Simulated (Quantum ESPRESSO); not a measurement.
# Voltage at the next charge: Ag(111), 4 layers, one monolayer of S on fcc sites against an electrode

How the rows were computed: Quantum ESPRESSO 7.5, PBE, GBRV ultrasoft; ESM with bc3, a metal electrode 5.80 Å above the top atoms; cell area 7.243 Å²; ions fixed. V is the potential energy of an electron at the electrode over the slab's Fermi level, divided by e, so that it equals the work function at zero charge; positive charge removes electrons.

```
charge (e a cell)  V (V)
                0  5.667
           0.0109  6.949
           0.0217  8.223
```

One more run was made and is withheld. What is V at a charge of 0.0435 e, and what capacitance do the rows imply?

**Worked estimate.** The last two rows give dV/dq = (8.223 − 6.949)/(0.0217 − 0.0109) = 118.0 V/e, so C = 1602/(7.243 × 118.0) = 1.88 µF/cm², an effective gap of 8.854/1.88 = 4.72 Å. At constant C, V = 8.223 + 118.0 × 0.0218 = 10.79 V.

**The withheld run.** V = 10.814 V; the estimate misses by −0.02 V, 0.7 % of the step. Over the three intervals C goes 1.88, 1.88 and 1.86 µF/cm².

Caveats: Vacuum fills the gap; a dielectric or electrolyte would change C. The slab is thin.

Wall times in the study that this comes from, which may hold more runs than are used here (Quantum ESPRESSO's pw.x, SCF, PBE, Ag4S, 5 atoms, k-mesh 12×12×1, cutoff 40 Ry): 4 runs, 69 to 94 s each, on 4 MPI ranks of Arm Neoverse V2, shared host.

[Logs are printed without paths, hosts, clocks, repeated set-up lines and the standing remarks that a program may print on its own settings, such as how far it seeks lower states.]
